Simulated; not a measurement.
# What Ta2NO2 monolayer distorts into

Which phase does Ta2NO2 monolayer fall into along its unstable mode, and how much energy does it gain?

Program: an electronic-structure code. Level of theory: DFT PBEsol, scalar-relativistic, plane waves, PAW; PAW set soft_1. Results are calculated unless marked as measured.

## (1) The structure

The cell holds 5 atoms: 1 N, 2 Ta and 2 O. Cell: a = 3.101 Å, b = 3.101 Å, c = 32.600 Å, α = 90.0°, β = 90.0°, γ = 120.0°. Vacuum lies along c.

## (2) Phonons on a q mesh

The cell comes from relaxations at this level that are not shown. Stability and thermal properties need the whole zone. Linear response on a 4×4×1 q mesh gives force constants as far as a supercell of that size would.

Contents of input.yaml:

```yaml
crystal:
  lattice:
    - [3.1012477371, 0.0, 0.0]
    - [-1.5506238685, 2.6857593238, 0.0]
    - [0.0, 0.0, 32.6]
  atoms:
    - { symbol: "N", position: [0.0, 0.0, 0.3067484663] }
    - { symbol: Ta, position: [0.3333333333, 0.6666666667, 0.3430484821] }
    - { symbol: Ta, position: [0.6666666667, 0.3333333333, 0.2704484504] }
    - { symbol: O, position: [0.6666666667, 0.3333333333, 0.3761112037] }
    - { symbol: O, position: [0.3333333333, 0.6666666667, 0.2373857288] }
  periodic: [true, true, false]
kpoints:
  mp_grid: { grid: [20, 20, 1] }
hamiltonian:
  xc: pbesol
  pseudopotentials: { kind: paw, paw: { folder: soft_1 }, xc_functional: pbe }
scf:
  occupations: { method: methfessel_paxton, width: 0.2 }
output:
  eigenvalues: true
phonons:
  method: dfpt
  qmesh: [4, 4, 1]
  temperatures: { t_max: 1000, t_step: 50 }
  qpath:
    path:
      - [0.0, 0.0, 0.0]
      - [0.5, 0.0, 0.0]
      - [0.33333333, 0.33333333, 0.0]
      - [0.0, 0.0, 0.0]
    npoints: 10
```

Launch:

```console
> dft run input.yaml --threads 4 --pin off --max-ram 16384MiB --backend cpu --events-out ev --progress --plain --runs-dir out
```

Numbers of over 12 decimals in the logs are rounded to 6 here.

Log:

```text
Warning: crystal.symmetry: narrowed to the stabiliser of the run's FFT grids — unitary ops 12 → 6. A phonons.method: dfpt run fills in the rows of the dynamical matrix that it does not solve by its symmetry operations, which is exact only for operations that map its FFT grids onto themselves: filled in by any other, the frequencies could depend on the order in which like atoms are typed, or, by more than the grids' own error, on where the crystal sits among the grids' points. Excluded: 6 operations. The run can therefore solve more perturbations, solve them on more k-points, or both, and cost more. [rest of the remark cut]
Engine: dft, aarch64-unknown-linux-gnu
Pseudopotentials: kind: paw
Pseudopotential: N, paw, valence charge 5, recommended cutoff 420 eV (normal), soft_1/N.paw
Pseudopotential: Ta, paw, valence charge 13, recommended cutoff 420 eV (normal), soft_1/Ta.paw
Pseudopotential: O, paw, valence charge 6, recommended cutoff 420 eV (normal), soft_1/O.paw
Functional definition: PBEsol
  exchange = pbesol_x
  correlation = pbesol_c
Crystal: 5 atoms, lattice volume = 271.532 Å³
Basis set: ecut = 420 eV, 5281 PW (Γ), exchange–correlation on 48×48×450 points (8 copies of the dense FFT grid, shifted against one another)
Bands: 27, of which v1, the nominal top of the filled ones, is band 22 counted from 1 (21 counted from 0)
Symmetry: 12 space group operations
k-points: 44 of 400 (irreducible under 6 space group operations, time reversal used)
Non-local potential: N, projectors of the file, l = 0: 2, l = 1: 2, l = 2: 1
Non-local potential: Ta, projectors of the file, l = 0: 3, l = 1: 2, l = 2: 2, l = 3: 1
Non-local potential: O, projectors of the file, l = 0: 2, l = 1: 2, l = 2: 1
PAW form: soft (Blöchl's): semilocal exchange-correlation on the pseudo side does not see the compensation charge
PAW frozen core: N, regenerated for the run's functional, and the local potential with it (the file was generated under x = pbe(κ = 0.804, μ = 0.219515), c = pbe(β = 0.066725))
PAW frozen core: Ta, regenerated for the run's functional, and the local potential with it (the file was generated under x = pbe(κ = 0.804, μ = 0.219515), c = pbe(β = 0.066725))
PAW frozen core: O, regenerated for the run's functional, and the local potential with it (the file was generated under x = pbe(κ = 0.804, μ = 0.219515), c = pbe(β = 0.066725))
PAW one-centre angular grid: N, 110 points (default); XC on 64 Gauss nodes
PAW one-centre angular grid: Ta, 590 points (default); XC on 64 Gauss nodes
PAW one-centre angular grid: O, 110 points (default); XC on 64 Gauss nodes
Initial density: superposition of atomic densities (neutral atoms: chi_scale 0, normalization atom)
Initial wavefunctions: pseudopotential atomic-orbital guess
Functional: x = pbesol(κ = 0.804, μ = 0.123457), c = pbesol(β = 0.046)
SCF iter   1: F=—  HF=-21123.997117 eV  |F-HF|=—  |Δ(HF+E_count)|=         —  Δρ=7.27e-2  dr2=1.63e1  ethr=3.10e-3  ⟨swp⟩=12.1  Hψ=9071  notcnv=0
preconditioner: auto → LDOS  [insulator: Δε(μ)=0.144 eV  Ē_g=12.535 eV  σ=0.200 eV  W_gap=0.50  n_scr=20 (ndim 8)  ℏωp=11.7 eV  f_vac=0.763  D(μ)=1.17/eV (n_scr^D=8)  ε∞_Penn≈1.9  β→1.0]
SCF iter   2: F=—  HF=-21123.656017 eV  |F-HF|=—  |Δ(HF+E_count)|=   3.41e-1  S|Δr|=    0.00e0  Δρ=9.07e-2  dr2=1.88e1  ethr=3.10e-3  ⟨swp⟩=6.6  Hψ=4935  notcnv=0  defer=30
SCF iter   3: F=—  HF=-21119.574164 eV  |F-HF|=—  |Δ(HF+E_count)|=    4.08e0  S|Δr|=    0.00e0  Δρ=7.45e-3  dr2=8.33e-2  ethr=3.10e-3  ⟨swp⟩=5.8  Hψ=4221  notcnv=0  defer=10
SCF iter   4: F=—  HF=-21119.572317 eV  |F-HF|=—  |Δ(HF+E_count)|=   1.85e-3  S|Δr|=    0.00e0  Δρ=2.61e-3  dr2=2.95e-2  ethr=1.94e-4  ⟨swp⟩=3.2  Hψ=3025  notcnv=0  defer=10
SCF iter   5: F=—  HF=-21119.567145 eV  |F-HF|=—  |Δ(HF+E_count)|=   5.17e-3  S|Δr|=    0.00e0  Δρ=9.35e-4  dr2=2.97e-3  ethr=6.85e-5  ⟨swp⟩=2.9  Hψ=2105  notcnv=0  defer=10
SCF iter   6: F=—  HF=-21119.566782 eV  |F-HF|=—  |Δ(HF+E_count)|=   3.63e-4  S|Δr|=    0.00e0  Δρ=2.62e-4  dr2=2.16e-4  ethr=6.90e-6  ⟨swp⟩=3.7  Hψ=2635  notcnv=0  defer=10
SCF iter   7: F=—  HF=-21119.566747 eV  |F-HF|=—  |Δ(HF+E_count)|=   3.51e-5  S|Δr|=    0.00e0  Δρ=6.79e-5  dr2=1.61e-5  ethr=5.03e-7  ⟨swp⟩=3.3  Hψ=2417  notcnv=0  defer=10
SCF iter   8: F=—  HF=-21119.566746 eV  |F-HF|=—  |Δ(HF+E_count)|=   1.08e-6  S|Δr|=    0.00e0  Δρ=1.13e-5  dr2=2.85e-7  ethr=3.75e-8  ⟨swp⟩=3.5  Hψ=2718  notcnv=0  defer=10
SCF iter   9: F=—  HF=-21119.566743 eV  |F-HF|=—  |Δ(HF+E_count)|=   3.20e-6  S|Δr|=    0.00e0  Δρ=2.21e-6  dr2=5.50e-9  ethr=6.64e-10  ⟨swp⟩=4.0  Hψ=3058  notcnv=0  defer=10
SCF iter  10: F=—  HF=-21119.566743 eV  |F-HF|=—  |Δ(HF+E_count)|=   7.31e-8  S|Δr|=    0.00e0  Δρ=8.14e-7  dr2=1.50e-9  ethr=1.28e-11  ⟨swp⟩=4.0  Hψ=3156  notcnv=0  defer=10
SCF iter  11: F=—  HF=-21119.566743 eV  |F-HF|=—  |Δ(HF+E_count)|=   5.49e-9  S|Δr|=    0.00e0  Δρ=1.58e-7  dr2=4.34e-11  ethr=3.49e-12  ⟨swp⟩=3.3  Hψ=2677  notcnv=0  defer=10
SCF iter  12: F=-21119.566743 eV  HF=-21119.566743 eV  |F-HF|=0.00e0  |Δ(HF+E_count)|=  2.33e-10  S|Δr|=    0.00e0  Δρ=3.33e-8  dr2=4.55e-12  ethr=1.00e-12  ⟨swp⟩=22.0  Hψ=12056  notcnv=0
SCF 1 converged in 12 iterations: F = -21119.566743 eV  dr2 = 4.55e-12
  greatest PAW one-centre occupation: 0.999 electrons in one spin orbital (limit 2), on the Ta atom at site 2 (counted from 0), in its partial waves of l = 0
phonons: the bands overlap, so this run is a metal and interpolates without the dipole-dipole term. If the crystal is really an insulator or semiconductor, its LO-TO splitting is missing
NSCF: frozen V_eff on 44 k-points
WARN: eigensolver did not converge (k=1): 1 band(s) unlocked after 2 eigensolves, warm-restarted (20 sweeps on the last) at ethr=1.76e-12 eV (storage-precision floor; scheduled 1.00e-12 eV) (lowest unlocked band 26, counted from 0; max residual 4.59e-5 eV among the unlocked bands, 4.59e-5 eV over every band; other slots of this pass that fall short are told together in one closing line; warning suppressed until the next SCF loop or pass starts)
WARN: eigensolver did not converge in 5 slots of this pass, the one above among them; of largest residual over every band (k=1): 1 band(s) unlocked (lowest unlocked band 26, counted from 0; max residual 4.59e-5 eV among the unlocked bands, 4.59e-5 eV over every band); of lowest unlocked band (k=1): band 26
NSCF: frozen V_eff on 111 k-points
DFPT response loops at q = (0, 0, 0) (fractional): preconditioner auto → none (partly filled bands, converged f_vac=0.775); β = 0.50; Broyden in place of MSR1
NSCF: frozen V_eff on 420 k-points
DFPT response loops at q = (0, 0.25, 0) (fractional): mixed as the last ones told, above
NSCF: frozen V_eff on 222 k-points
DFPT response loops at q = (0, -0.5, 0) (fractional): mixed as the last ones told, above
NSCF: frozen V_eff on 800 k-points
DFPT response loops at q = (0.25, 0.25, 0) (fractional): mixed as the last ones told, above
SCF converged after 12 iterations
Stability not checked: this state was not tested for a lower state beside it, because cold or Methfessel-Paxton smearing, or corrected tetrahedra, fill the levels in a way that the test cannot read (fill_not_monotonic; see scf.lower_state_search)
Free energy (F): -21119.566743 eV
Harris-Foulkes:  -21119.566743 eV  (|F-HF|=0.00e0)
Internal energy: -21119.566402 eV  (E = F + TS)
E sigma→0 (E₀):  -21119.566658 eV
Entropy (-TS):   -0.000341 eV (-0.068 meV/atom)
Fermi energy:    -5.332390 eV
--- Per-component energies (eV) ---
  E_band       = -1166.467625
  E_kinetic    = 1253.615050
  E_local      = -129024.879123  (includes V_loc(G=0)·N_el)
  E_nonlocal   = 123.990156
  E_hartree    = 63761.010109
  E_xc         = -839.079969
  E_vxc        = -724.882419  (∫ρ·V_xc dr)
  E_paw        = -16799.730742  (= ΣΔE_a)
  E_vpaw       = -316.333712  (= ΣTr[D̂ρ^β])
  E_aug_tail   = 0.002495  (compensation charges beyond the density's cutoff)
  E_ewald      = 60404.979521
  E_core_change = 0.526100  (= ΣΔE_core)
  E_smearing   = -0.000341  (= −TS)
  E_closure    = -0.000000  (closes the sum)
  Σ components = -21119.566743   (vs F -21119.566743, Δ=0.00e0)
--- Band table (eV; the first three rows and the last of 44) ---
  k-point 0: bands = [... 18 lower, -9.1647, -9.1647, -6.5732, -6.5732, -5.6623, -3.8456, -3.8456, -3.2745, ... 1 higher]
  k-point 1: bands = [... 18 lower, -9.2721, -9.2604, -6.5416, -6.4531, -5.6701, -3.8146, -3.8005, -3.2532, ... 1 higher]
  k-point 2: bands = [... 18 lower, -9.4870, -9.1118, -6.5934, -6.1535, -5.5881, -3.7099, -3.6913, -3.1953, ... 1 higher]
  k-point 43: bands = [... 18 lower, -10.2958, -10.0837, -5.5526, -5.0199, -4.9940, -2.8113, -2.5550, -2.5429, ... 1 higher]
--- Phonons (Γ-DFPT): 10 representative perturbations + reference (Σ response iterations 48) ---
  ASR residual: 3.106e-5 → 0.000e0 eV/Å²; symmetrization residual: 1.141e-5 eV/Å²
  The last average, over the group as it would stand without the narrowing to the FFT grids, took up to 8.569e-7 eV/Å² of the zone centre's force constants
  ASR residual per site (eV/Å²): 3.11e-5 1.07e-5 1.24e-5 1.14e-5 1.25e-5
  Γ frequencies (cm⁻¹): 0.00 0.00 0.00 115.88 115.88 200.45 383.73 383.73 395.53 395.53 557.38 565.05 601.12 639.52 639.52
--- Phonons (arbitrary-q DFPT): 4 irreducible q on the 4×4×1 mesh ---
  q = [0.0000, 0.0000, 0.0000] (star 1, of the zone-centre solve; hermiticity 6.78e-7, symmetrization 3.78e-11, taken by the last average 2.54e-8): 0.00 0.00 0.00 115.88 115.88 200.45 383.73 383.73 395.53 395.53 557.38 565.05 601.12 639.52 639.52
  q = [0.0000, 0.2500, 0.0000] (star 6, 15 solved perturbations on 210 of 400 k-point pairs; hermiticity 6.35e-7, symmetrization 1.95e-10, taken by the last average 9.35e-8): 75.48 76.09 109.49 110.52 143.11 169.38 369.55 388.39 409.48 423.21 518.36 524.92 597.13 621.44 638.77
  q = [0.0000, -0.5000, 0.0000] (star 3, 15 solved perturbations on 111 of 400 k-point pairs; hermiticity 1.24e-6, symmetrization 1.95e-10, taken by the last average 1.71e-7): -83.61 -66.09 11.76 45.53 122.11 125.28 390.57 406.69 418.77 426.29 489.44 492.40 580.75 610.23 613.35
  q = [0.2500, 0.2500, 0.0000] (star 6, 10 solved perturbations in 3050 linear systems a pass and spin channel, the states on 400 of 400 k-point pairs; hermiticity 5.94e-7, symmetrization 1.00e-10, taken by the last average 1.11e-7): -156.49 -17.43 56.66 97.12 122.71 152.25 378.04 407.31 416.22 424.33 488.81 490.48 573.38 611.99 633.78
  sum rule: each row above includes the acoustic sum rule's correction from the zone centre's row sums; it moved no ω² by more than (0.78 cm⁻¹)²
  mesh force constants: q→R imaginary residual 6.53e-18; ASR residual 3.106e-5 → 0.000e0 eV/Å²; symmetrization residual 1.776e-14 eV/Å²
  interpolated dispersion: 31 rows × 15 modes
  density of states and harmonic sums: on the 24×24×1 q-mesh, interpolated from the force constants of a 4×4×1 supercell (no non-analytic term)
  largest difference from the sums on the solved wave vectors: F 1.73e-2 eV, S 2.01e-5 and C_V 2.81e-6 eV/K
  zero-point energy: 0.307287 eV/cell   skipped modes (ω ≤ 0): 84, of them read as no rigid motion or as one in doubt: 81 (1.340e0 modes/cell left out, lowest -158.90 cm⁻¹)   left out of the sums: 8.97e-2 of the cell's modes: C_V's classical limit lies that fraction below 3 k_B per atom; for a crystal, a wire or a layer, F and S can be off by more, and a phonons.interpolated_qmesh denser along its periods is the remedy for the sampling
```

Elapsed: 31 min, on 4 threads of Arm Neoverse V2, shared host; peak memory 5.6 GiB.

Numbers from this step:

- gap on the k-mesh: 0 eV
- sum-rule residual before enforcement: 3.11e-5 eV/Å²
- lowest frequency on the path: -160.6 cm⁻¹
- point group: -3m
- highest frequency on the path or at a solved wavevector: 650.2 cm⁻¹
- area per atom: 1.666 Å²
- highest optical mode at the zone centre (no LO-TO term): 639.5 cm⁻¹
- lowest optical zone-centre mode: 115.9 cm⁻¹
- lowest mode on the q mesh (acoustic modes at Γ apart): -156.5 cm⁻¹

Frequencies (cm⁻¹) solved at each irreducible wavevector; negative means imaginary. Frequencies by wavevector, by row:

```
q in reciprocal lattice units  star  mode 1  mode 2  mode 3  mode 4  mode 13  mode 14  mode 15
                        0 0 0     1       0       0       0   115.9    601.1    639.5    639.5
                     0 0.25 0     6    75.5    76.1   109.5   110.5    597.1    621.4    638.8
                     0 -0.5 0     3   -83.6   -66.1    11.8    45.5    580.8    610.2    613.4
                  0.25 0.25 0     6  -156.5   -17.4    56.7    97.1    573.4      612    633.8
```

Interpolated from a 4×4×1 q mesh. Phonon branches along the path, in cm⁻¹:

```
  point  branch 1  branch 2  branch 3  branch 4  branch 12  branch 13  branch 14  branch 15
      Γ         0         0         0       116        565        601        640        640
halfway        76        76       110       110        525        597        621        639
      M       -84       -66        12        46        492        581        610        613
halfway       -86       -62       -11        59        486        577        613        616
      K       -54       -54        59        83        481        591        591        618
halfway       -71        82       110       113        518        596        607        650
      Γ         0         0         0       116        565        601        640        640
```

Symmetry leaves 4 wavevectors to solve. The lowest mode among them, the acoustic zeros apart, lies at q = (0.25, 0.25, 0) and is imaginary, 156.5i cm⁻¹, so the energy falls along it. Between them the interpolated path dips to 161i cm⁻¹.

## (3) The mode frozen in, largest atomic shift 0 Å

The mode followed lies at q = (0, -0.5, 0) with frequency 83.6i cm⁻¹, one of the unstable modes though not the softest. At small amplitude the distorted cell has space group no. 10 by a symmetry search on the positions. The undistorted cell that holds it gives the zero of energy on the same k mesh.

System of this step: Ta2NO2 monolayer. The cell holds 10 atoms: 2 N, 4 Ta and 4 O. Cell: a = 3.101 Å, b = 5.372 Å, c = 32.600 Å, α = 90.0°, β = 90.0°, γ = 90.0°. It derives from Ta2NO2. Vacuum lies along c.

Contents of input.yaml:

```yaml
crystal:
  lattice:
    - [3.1012477371, 0.0, 0.0]
    - [0.0, 5.3715186475, 0.0]
    - [0.0, 0.0, 32.6]
  atoms:
    - { symbol: "N", position: [0.5, 0.5, 0.3067484663] }
    - { symbol: "N", position: [0.0, 0.0, 0.3067484663] }
    - { symbol: Ta, position: [0.0, 0.3333333333, 0.3430484821] }
    - { symbol: Ta, position: [0.5, 0.8333333333, 0.3430484821] }
    - { symbol: Ta, position: [0.5, 0.1666666667, 0.2704484504] }
    - { symbol: Ta, position: [1.0, 0.6666666667, 0.2704484504] }
    - { symbol: O, position: [0.5, 0.1666666667, 0.3761112037] }
    - { symbol: O, position: [1.0, 0.6666666667, 0.3761112037] }
    - { symbol: O, position: [0.0, 0.3333333333, 0.2373857288] }
    - { symbol: O, position: [0.5, 0.8333333333, 0.2373857288] }
  periodic: [true, true, false]
kpoints:
  mp_grid: { grid: [12, 8, 1] }
hamiltonian:
  xc: pbesol
  pseudopotentials: { kind: paw, paw: { folder: soft_1 }, xc_functional: pbe }
scf:
  occupations: { method: methfessel_paxton, width: 0.2 }
output:
  forces: true
  stress: true
  eigenvalues: true
```

Log:

```text
[...]
Crystal: 10 atoms, lattice volume = 543.064 Å³
Basis set: ecut = 420 eV, 10623 PW (Γ), exchange–correlation on 48×72×450 points (8 copies of the dense FFT grid, shifted against one another)
Bands: 53, of which v1, the nominal top of the filled ones, is band 43 counted from 1 (42 counted from 0)
Symmetry: 8 space group operations
[...]
k-points: 35 of 96
[...]
k-point 0: bands = [... 39 lower, -9.1647, -7.6081, -6.5755, -6.5734, -5.6638, -4.1152, -3.8479, -3.8462, ... 6 higher]
  k-point 1: bands = [... 39 lower, -9.2336, -7.5960, -6.5412, -6.3910, -5.6652, -4.0786, -3.7969, -3.7794, ... 6 higher]
  k-point 2: bands = [... 39 lower, -9.0579, -7.5379, -6.6842, -5.9696, -5.4889, -4.0477, -3.8850, -3.8337, ... 6 higher]
  k-point 34: bands = [... 39 lower, -9.5190, -7.6063, -7.6063, -4.1133, -4.1133, -3.3990, -3.3990, -3.2743, ... 6 higher]
[key lines of the parts left out:]
SCF converged after 9 iterations
Free energy (F): -42239.130786 eV
Fermi energy:    -5.289321 eV
P = ½ c Tr σ = 0.0124 N/m
```

Wall time 23 s (4 threads); peak memory 1.5 GiB.

This step gave:

```yaml
energy_from_the_undistorted_cell: 0 meV/atom
```

## (4) The mode frozen in, largest atomic shift 0.08 Å

The atoms are moved along the unstable eigenvector, the largest shift by 0.08 Å, with the cell fixed.

input.yaml, the sections that differ from step 3:

```yaml
crystal:
  lattice:
    - [3.1012477371, 0.0, 0.0]
    - [0.0, 5.3715186475, 0.0]
    - [0.0, 0.0, 32.6]
  atoms:
    - { symbol: "N", position: [0.5, 0.5, 0.3067484663] }
    - { symbol: "N", position: [0.0, 0.0, 0.3067484663] }
    - { symbol: Ta, position: [0.0, 0.3448620738, 0.3426396589] }
    - { symbol: Ta, position: [0.5, 0.8218045929, 0.3434573054] }
    - { symbol: Ta, position: [0.5, 0.1781954071, 0.2700396272] }
    - { symbol: Ta, position: [1.0, 0.6551379262, 0.2708572736] }
    - { symbol: O, position: [0.5, 0.1625121782, 0.3737546247] }
    - { symbol: O, position: [1.0, 0.6708211551, 0.3784677828] }
    - { symbol: O, position: [0.0, 0.3291788449, 0.2350291498] }
    - { symbol: O, position: [0.5, 0.8374878218, 0.2397423078] }
  periodic: [true, true, false]
# kpoints, hamiltonian, scf, output: as in step 3
```

Log:

```text
[...]
Crystal: 10 atoms, lattice volume = 543.064 Å³
Basis set: ecut = 420 eV, 10623 PW (Γ), exchange–correlation on 48×72×450 points (8 copies of the dense FFT grid, shifted against one another)
Bands: 53, of which v1, the nominal top of the filled ones, is band 43 counted from 1 (42 counted from 0)
Symmetry: 4 space group operations
[...]
k-points: 35 of 96
[...]
k-point 0: bands = [... 39 lower, -9.0855, -7.6624, -6.5694, -6.4362, -5.6909, -4.2441, -3.8604, -3.8294, ... 6 higher]
  k-point 1: bands = [... 39 lower, -9.1354, -7.6468, -6.4223, -6.4021, -5.6845, -4.1983, -3.8762, -3.8249, ... 6 higher]
  k-point 2: bands = [... 39 lower, -8.9873, -7.5940, -6.5828, -6.0335, -5.5035, -4.1509, -4.0170, -3.7843, ... 6 higher]
  k-point 34: bands = [... 39 lower, -9.4141, -7.9297, -7.3053, -4.2836, -4.0308, -3.5969, -3.2935, -3.1512, ... 6 higher]
[key lines of the parts left out:]
SCF converged after 9 iterations
Free energy (F): -42239.166408 eV
Fermi energy:    -5.207483 eV
P = ½ c Tr σ = 0.2235 N/m
```

Wall time 23 s (4 threads); peak memory 1.5 GiB; 89 s of CPU time.

Numbers from this step:

```yaml
energy_from_the_undistorted_cell: -3.517 meV/atom
```

The energy, extrapolated to zero smearing, is -3.52 meV/atom against the undistorted cell.

## (5) Energy along the mode, all amplitudes (two of the runs are shown above)

An imaginary frequency means negative curvature, so the energy should fall and then rise again as anharmonic terms take over.

This step gave:

```
depth at the lowest point sampled  : 3.517 meV/atom
largest atomic shift at that point : 0.08 Å
```

Energy from the parent against largest atomic shift:

```
largest atomic shift (Å)  energy from the parent (meV/atom)
                  0.0000                                  0
                  0.0400                             -0.652
                  0.0800                              -3.52
                  0.1400                               13.4
```

Displacement at unit largest shift by atom:

```
atom  x (Å)   y (Å)   z (Å)   size
  N1  0.000   0.000   0.000  0.000
  N2  0.000   0.000   0.000  0.000
 Ta3  0.000   0.774  -0.167  0.792
 Ta4  0.000  -0.774   0.167  0.792
 Ta5  0.000   0.774  -0.167  0.792
 Ta6  0.000  -0.774   0.167  0.792
  O7  0.000  -0.279  -0.960  1.000
  O8  0.000   0.279   0.960  1.000
  O9  0.000  -0.279  -0.960  1.000
 O10  0.000   0.279   0.960  1.000
```

The lowest of the steps tried is at 0.08 Å, 3.52 meV/atom below the parent; the bottom of the well need not coincide with a step.

(Part 1 of 2 ends here.)

[Logs are printed without paths, hosts, clocks, repeated set-up lines and the standing remarks that a program may print on its own settings, such as how far it seeks lower states.]

[Hosts, paths, dates, database ids (printed as entryN), source tags and the programs' standing remarks are cut or masked in the printed files.]
